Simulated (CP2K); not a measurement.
## Core excitations of 3-carboxyfuran

Where do the core excitations of 3-carboxyfuran lie (C K edge), and which settings decide that?

Program: CP2K 2026.2. Level of theory: linear-response TDDFT with core-valence separation, all-electron GAPW. Results are calculated unless marked as measured.

## (1) Starting point

Bond lengths: O1–C2 1.222 Å, C2–O3 1.351 Å, C2–C4 1.441 Å, C4–C5 1.425 Å, C5–C6 1.375 Å, C6–O7 1.357 Å, C4–C8 1.380 Å, O7–C8 1.358 Å, O3–H9 0.979 Å, C5–H10 1.081 Å, C6–H11 1.081 Å, C8–H12 1.082 Å. Angles: O1–C2–O3 120.2°, O1–C2–C4 125.7°, O3–C2–C4 114.1°, C2–O3–H9 103.1°, C2–C4–C5 129.8°, C2–C4–C8 124.8°, C5–C4–C8 105.3°, C4–C5–C6 106.5°, C4–C5–H10 127.2°, C6–C5–H10 126.3°, C5–C6–O7 110.4°, C5–C6–H11 134.0°, O7–C6–H11 115.6°, C6–O7–C8 106.9°.

## (2) Relaxing the start structure

The start structure is a rough guess, built from the bonding pattern.

The input, run.inp:

```
&GLOBAL
  PROJECT mol
  RUN_TYPE GEO_OPT
  PRINT_LEVEL LOW
  PREFERRED_DIAG_LIBRARY SCALAPACK
&END GLOBAL
&MOTION
  &GEO_OPT
    OPTIMIZER BFGS
    MAX_ITER 60
    MAX_FORCE 6.0E-4
    MAX_DR 6.0E-3
    RMS_DR 3.0E-3
  &END GEO_OPT
&END MOTION
&FORCE_EVAL
  &DFT
    BASIS_SET_FILE_NAME BASIS_MOLOPT_UZH
    POTENTIAL_FILE_NAME POTENTIAL_UZH
    CHARGE 0
    &MGRID
      CUTOFF 320
      REL_CUTOFF 40
    &END MGRID
    &SCF
      EPS_SCF 1.0E-6
      MAX_SCF 60
    &END SCF
    &XC
      &XC_FUNCTIONAL PBE
      &END XC_FUNCTIONAL
    &END XC
  &END DFT
  &SUBSYS
    &CELL
      ABC 14 14 14
      PERIODIC XYZ
    &END CELL
    &TOPOLOGY
      &CENTER_COORDINATES
      &END CENTER_COORDINATES
    &END TOPOLOGY
    &COORD
      O     2.188300   -1.206800    0.644700
      C     1.570000   -0.316700    0.080000
      O     2.230200    0.622200   -0.633300
      C     0.138700   -0.148200    0.090800
      C    -0.667800    0.848300   -0.531200
      C    -1.971600    0.553700   -0.209100
      O    -2.026700   -0.556800    0.569500
      C    -0.747800   -0.976800    0.747600
      H     3.167700    0.358300   -0.533500
      H    -0.330500    1.676900   -1.138700
      H    -2.924000    1.009800   -0.441500
      H    -0.626500   -1.864000    1.354800
    &END COORD
    &KIND O
      BASIS_SET TZV2P-MOLOPT-PBE-GTH-q6
      POTENTIAL GTH-PBE-q6
    &END KIND
    &KIND C
      BASIS_SET TZV2P-MOLOPT-PBE-GTH-q4
      POTENTIAL GTH-PBE-q4
    &END KIND
    &KIND H
      BASIS_SET TZV2P-MOLOPT-PBE-GTH-q1
      POTENTIAL GTH-PBE-q1
    &END KIND
  &END SUBSYS
&END FORCE_EVAL
```

The run is started by

```console
> OMP_NUM_THREADS=2 cp2k.psmp -i run.inp -o run.out
```

Numbers of over 12 decimals in the logs are rounded to 6 here.

The program printed:

```text
 [... set-up and first SCF ...]
    19 DIIS/Diag.  0.12E-05    1.3     0.00000087       -78.8720061585 -4.04E-12
  *** SCF run converged in    19 steps ***
  Electronic density on regular grids:        -42.0000000124       -0.0000000124
  Core density on regular grids:               41.9999999977       -0.0000000023
  Total charge density on r-space grids:       -0.0000000146
  Total charge density g-space grids:          -0.0000000146
  Overlap energy of the core charge distribution:               2.43966e-06
[...]
Total charge density on r-space grids:        0.0000000572
  Total charge density g-space grids:           0.0000000572
  Overlap energy of the core charge distribution:               2.46195e-06
  Self energy of the core charge distribution:               -196.908799
  Core Hamiltonian energy:                                     58.286646
  Hartree energy:                                              80.326494
  Exchange-correlation energy:                                -20.579156
  Total energy:                                               -78.874813
 ENERGY| Total FORCE_EVAL ( QS ) energy [hartree]            -78.874813
```

It took 4.8 min on 2 threads of Arm Neoverse V1, shared host; peak memory 1.6 GiB; 8.9 min of CPU time.

The optimisation converged. Bond lengths (Å): O1–C2 1.224, C2–O3 1.375, C2–C4 1.473, C4–C5 1.441, C4–C8 1.375, C5–C6 1.361, C6–O7 1.385, O7–C8 1.365, O–H 0.979, C–H 1.083.

## (3) C K edge, PBEh(45%), aug-cc-pVDZ

One atom of each bonding pattern is excited: C2 (bonded to C and 2 O), C4 (bonded to 3 C), C5 (bonded to 2 C and H), C6 (bonded to C, O and H) and C8 (bonded to C, O and H).

The input, run.inp:

```
&GLOBAL
  PROJECT mol
  RUN_TYPE ENERGY
  PRINT_LEVEL LOW
  PREFERRED_DIAG_LIBRARY SCALAPACK
&END GLOBAL
&FORCE_EVAL
  &DFT
    BASIS_SET_FILE_NAME EMSL_BASIS_SETS
    POTENTIAL_FILE_NAME POTENTIAL
    AUTO_BASIS RI_XAS MEDIUM
    CHARGE 0
    &MGRID
      CUTOFF 300
      REL_CUTOFF 50
      NGRIDS 5
    &END MGRID
    &QS
      METHOD GAPW
    &END QS
    &POISSON
      PERIODIC NONE
      PSOLVER WAVELET
    &END POISSON
    &SCF
      SCF_GUESS ATOMIC
      EPS_SCF 1.0E-07
      MAX_SCF 60
    &END SCF
    &XC
      &XC_FUNCTIONAL
        &HYB_GGA_XC_PBEH
          _BETA 0.45
        &END HYB_GGA_XC_PBEH
      &END XC_FUNCTIONAL
      &HF
        FRACTION 0.45
        &MEMORY
          MAX_MEMORY 4800
        &END MEMORY
      &END HF
    &END XC
    &XAS_TDP
      &DONOR_STATES
        DEFINE_EXCITED BY_INDEX
        ATOM_LIST 2 4 5 6 8
        STATE_TYPES 1s 1s 1s 1s 1s
        N_SEARCH 8
        LOCALIZE
      &END DONOR_STATES
      TAMM_DANCOFF T
      N_EXCITED 30
      GRID C 150 200
      &KERNEL
        RI_REGION 3
        &XC_FUNCTIONAL
          &HYB_GGA_XC_PBEH
            _BETA 0.45
          &END HYB_GGA_XC_PBEH
        &END XC_FUNCTIONAL
        &EXACT_EXCHANGE
          FRACTION 0.45
        &END EXACT_EXCHANGE
      &END KERNEL
    &END XAS_TDP
    &LOCALIZE
    &END LOCALIZE
  &END DFT
  &SUBSYS
    &CELL
      ABC 15 15 15
      PERIODIC NONE
    &END CELL
    &TOPOLOGY
      &CENTER_COORDINATES
      &END CENTER_COORDINATES
    &END TOPOLOGY
    &COORD
      O     2.212055   -1.241690    0.663998
      C     1.582309   -0.358634    0.097331
      O     2.215282    0.602431   -0.654505
      C     0.121324   -0.172868    0.112062
      C    -0.661334    0.855772   -0.525112
      C    -1.961065    0.593107   -0.218841
      O    -2.052727   -0.539668    0.572416
      C    -0.776407   -0.986509    0.761888
      H     3.167190    0.381485   -0.591555
      H    -0.285010    1.674759   -1.126195
      H    -2.903846    1.069138   -0.457656
      H    -0.657771   -1.877322    1.366170
    &END COORD
    &KIND O
      BASIS_SET aug-cc-pVDZ
      POTENTIAL ALL
    &END KIND
    &KIND C
      BASIS_SET aug-cc-pVDZ
      POTENTIAL ALL
    &END KIND
    &KIND H
      BASIS_SET aug-cc-pVDZ
      POTENTIAL ALL
    &END KIND
  &END SUBSYS
&END FORCE_EVAL
```

The program printed:

```text
[banner, memory and clock lines left out]
 [... set-up lines ...]
 [... banner ...]
 TOTAL NUMBERS AND MAXIMUM NUMBERS
  Total number of            - Atomic kinds:                                   3
                             - Atoms:                                         12
                             - Shell sets:                                    84
                             - Shells:                                        92
                             - Primitive Cartesian functions:                164
                             - Cartesian basis functions:                    236
                             - Spherical basis functions:                    220
  Maximum angular momentum of the orbital basis functions:                     2
 SCF PARAMETERS         Density guess:                                    ATOMIC
                        max_scf:                                              60
                        max_scf_history:                                       0
                        max_diis:                                              4
                        eps_scf:                                        1.00E-07
                        eps_scf_history:                                0.00E+00
                        eps_diis:                                       1.00E-01
                        eps_eigval:                                     1.00E-05
                        level_shift [a.u.]:                             0.000000
                        Mixing method:                           DIRECT_P_MIXING
                        No outer SCF
 Extrapolation method: initial_guess
 Number of electrons:                                                         58
 Number of occupied orbitals:                                                 29
 Number of molecular orbitals:                                                29
 Number of orbital functions:                                                220
 Number of independent orbital functions:                                    220
 SCF WAVEFUNCTION OPTIMIZATION
  Step     Update method      Time    Convergence         Total energy    Change
     1 P_Mix/Diag. 0.40E+00   23.3     2.17529707      -420.4860552049 -4.20E+02
     2 P_Mix/Diag. 0.40E+00    4.3     1.09835675      -419.3105233019  1.18E+00
     3 P_Mix/Diag. 0.40E+00    4.3     0.56993010      -418.7712615845  5.39E-01
     4 P_Mix/Diag. 0.40E+00    4.3     0.35653635      -418.5107301679  2.61E-01
     5 P_Mix/Diag. 0.40E+00    4.3     0.22192959      -418.3778514317  1.33E-01
     6 P_Mix/Diag. 0.40E+00    4.3     0.13782037      -418.3068403087  7.10E-02
     7 P_Mix/Diag. 0.40E+00    4.2     0.08526660      -418.2674862237  3.94E-02
     8 DIIS/Diag.  0.19E-02    4.2     0.06398513      -418.2450941242  2.24E-02
     9 DIIS/Diag.  0.31E-03    4.2     0.00036136      -418.2133765503  3.17E-02
    10 DIIS/Diag.  0.29E-03    4.3     0.00126159      -418.2133765581 -7.78E-09
    11 DIIS/Diag.  0.91E-04    4.3     0.00041006      -418.2133768941 -3.36E-07
    12 DIIS/Diag.  0.62E-04    4.3     0.00012949      -418.2133769144 -2.03E-08
    13 DIIS/Diag.  0.23E-04    4.2     0.00001164      -418.2133769167 -2.34E-09
    14 DIIS/Diag.  0.90E-05    4.3     0.00000478      -418.2133769170 -3.29E-10
    15 DIIS/Diag.  0.23E-05    4.3     0.00000381      -418.2133769171 -5.42E-11
    16 DIIS/Diag.  0.10E-05    4.3     0.00000120      -418.2133769171 -4.26E-12
    17 DIIS/Diag.  0.36E-06    4.3     0.00000025      -418.2133769171 -5.12E-13
    18 DIIS/Diag.  0.16E-06    4.3     0.00000018      -418.2133769171 -5.12E-13
    19 DIIS/Diag.  0.12E-06    4.3     0.00000012      -418.2133769171  2.84E-13
    20 DIIS/Diag.  0.38E-07    4.3     0.00000002      -418.2133769171 -7.96E-13
  *** SCF run converged in    20 steps ***
  Electronic density on regular grids:        -43.1579233249       14.8420766751
  Core density on regular grids:               58.0000000000       -0.0000000000
  Hard and soft densities (Lebedev):         -304.9679737896     -290.1258962757
  Total Rho_soft + Rho1_hard - Rho1_soft      -58.0000008388
  Total charge density (r-space):              -0.0000008388
  Total Rho_soft + Rho0_soft (g-space):        -0.0000009411
  Overlap energy of the core charge distribution:               9.77814e-06
  Self energy of the core charge distribution:               -369.935990
  Core Hamiltonian energy:                                    -54.407491
  Hartree energy:                                             125.171651
  Exchange-correlation energy:                                -12.587285
  Hartree-Fock Exchange energy:                               -23.374308
  GAPW| Exc from hard and soft atomic rho1:                   -17.913238
  GAPW| local Eh = 1 center integrals:                        -65.166726
  Total energy:                                              -418.213377
  !===========================================================================!
  !                              XAS TDP                                      !
  !    Starting TDDFPT driven X-rays absorption spectroscopy calculations     !
  !===========================================================================!
  # Create and initialize the XAS_TDP environment
 LOCALIZE| The spread relative to a set of orbitals is computed
[...]
[... set-up lines ...]
  XAS_TDP| Exact Exchange Kernel: Yes
  EXACT_EXCHANGE| Scale: 0.450
  EXACT_EXCHANGE| Potential : Coulomb
  EXACT_EXCHANGE| EPS_SCREENING: 1.0E-08
  XAS_TDP| Overlap matrix occupation:  1.00
  # Localizing core orbitals for better identification
    Spread Functional     sum_in -w_i ln(|z_in|^2)    sum_in w_i(1-|z_in|^2)
                          sum_in w_i(1-|z_in|^2)/n
    Initial Spread (Berry) :                 0.6686374040        0.6681438111
                                             0.0835179764
    Localization by iterative Jacobi rotation
    Localization  for spin   1 converged in      2 iterations
    Spread Functional     sum_in -w_i ln(|z_in|^2)    sum_in w_i(1-|z_in|^2)
                          sum_in w_i(1-|z_in|^2)/n
    Total Spread (Berry) :                   0.6526450929        0.6521783001
                                             0.0815222875
  # Diagonalize localized MOs wrt the KS matrix in the subspace of each excited
    atom for better donor state identification.
  # Assign the relevant subset of the    8  lowest energy MOs to excited atoms
                    Associated    Associated        Distance to   MO spread (Ang^2)
  Spin  MO index    atom index     atom kind    MO center (Ang)   -w_i ln(|z_ij|^2)
     1         4             2             C          8.283E-05           2.755E-02
     1         5             8             C          1.327E-04           2.756E-02
     1         6             6             C          1.308E-04           2.756E-02
     1         7             4             C          1.039E-05           2.758E-02
     1         8             5             C          3.206E-05           2.757E-02
  # Integrating the xc kernel on the atomic grids ...
      Excited atom, natoms in RI_REGION:
                 2                    8
                 4                   10
                 5                    9
                 6                    7
                 8                    7
  # Computing the RI 3-center Coulomb integrals ...
  # Computing the RI 3-center Exchange integrals for batch    1(/   3) of 2 atoms of kind: C
  # Start of calculations for donor state of type 1s for atom   5 of kind C
    The following localized MO(s) have been associated with the donor state(s)
    based on the overlap with the components of a minimal STO basis:
                                             Spin   MO index     overlap(sum)
                                                1          8          0.97550
    The next best overlap for spin 1 is 0.00000 for MO with index    1
    Mulliken population analysis retricted to the associated MO(s) yields:
                                                  Spin  MO index     charge
                                                     1         8      0.974
    Calculations done:
    First singlet XAS excitation energy (eV):                281.917837
  # Start of calculations for donor state of type 1s for atom   6 of kind C
    The following localized MO(s) have been associated with the donor state(s)
    based on the overlap with the components of a minimal STO basis:
                                             Spin   MO index     overlap(sum)
                                                1          6          0.98364
    The next best overlap for spin 1 is 0.00000 for MO with index    1
    Mulliken population analysis retricted to the associated MO(s) yields:
                                                  Spin  MO index     charge
                                                     1         6      0.983
    Calculations done:
    First singlet XAS excitation energy (eV):                282.792654
  # Computing the RI 3-center Exchange integrals for batch    2(/   3) of 1 atoms of kind: C
  # Start of calculations for donor state of type 1s for atom   8 of kind C
    The following localized MO(s) have been associated with the donor state(s)
    based on the overlap with the components of a minimal STO basis:
                                             Spin   MO index     overlap(sum)
                                                1          5          0.98214
    The next best overlap for spin 1 is 0.00000 for MO with index    1
    Mulliken population analysis retricted to the associated MO(s) yields:
                                                  Spin  MO index     charge
                                                     1         5      0.981
    Calculations done:
    First singlet XAS excitation energy (eV):                282.162331
  # Computing the RI 3-center Exchange integrals for batch    3(/   3) of 2 atoms of kind: C
  # Start of calculations for donor state of type 1s for atom   2 of kind C
    The following localized MO(s) have been associated with the donor state(s)
    based on the overlap with the components of a minimal STO basis:
                                             Spin   MO index     overlap(sum)
                                                1          4          0.99779
    The next best overlap for spin 1 is 0.00000 for MO with index    1
    Mulliken population analysis retricted to the associated MO(s) yields:
                                                  Spin  MO index     charge
                                                     1         4      0.998
    Calculations done:
    First singlet XAS excitation energy (eV):                283.474465
  # Start of calculations for donor state of type 1s for atom   4 of kind C
    The following localized MO(s) have been associated with the donor state(s)
    based on the overlap with the components of a minimal STO basis:
                                             Spin   MO index     overlap(sum)
                                                1          7          0.98281
    The next best overlap for spin 1 is 0.00000 for MO with index    1
    Mulliken population analysis retricted to the associated MO(s) yields:
                                                  Spin  MO index     charge
                                                     1         7      0.982
    Calculations done:
    First singlet XAS excitation energy (eV):                281.789281
  !===========================================================================!
  !     End of TDDFPT driven X-rays absorption spectroscopy calculations      !
  !===========================================================================!
 ENERGY| Total FORCE_EVAL ( QS ) energy [hartree]           -418.213377
```

Elapsed: 2.1 min, on 2 threads; peak memory 2.9 GiB; 4 min of CPU time.

[end of part 1 of 2]

[Banner, clock and machine lines of the logs are left out without a mark of their own.]

[Logs are printed without paths, hosts, clocks, repeated set-up lines and the standing remarks that a program may print on its own settings, such as how far it seeks lower states.]

[Hosts, paths, dates, database ids (printed as entryN), source tags and the programs' standing remarks are cut or masked in the printed files.]
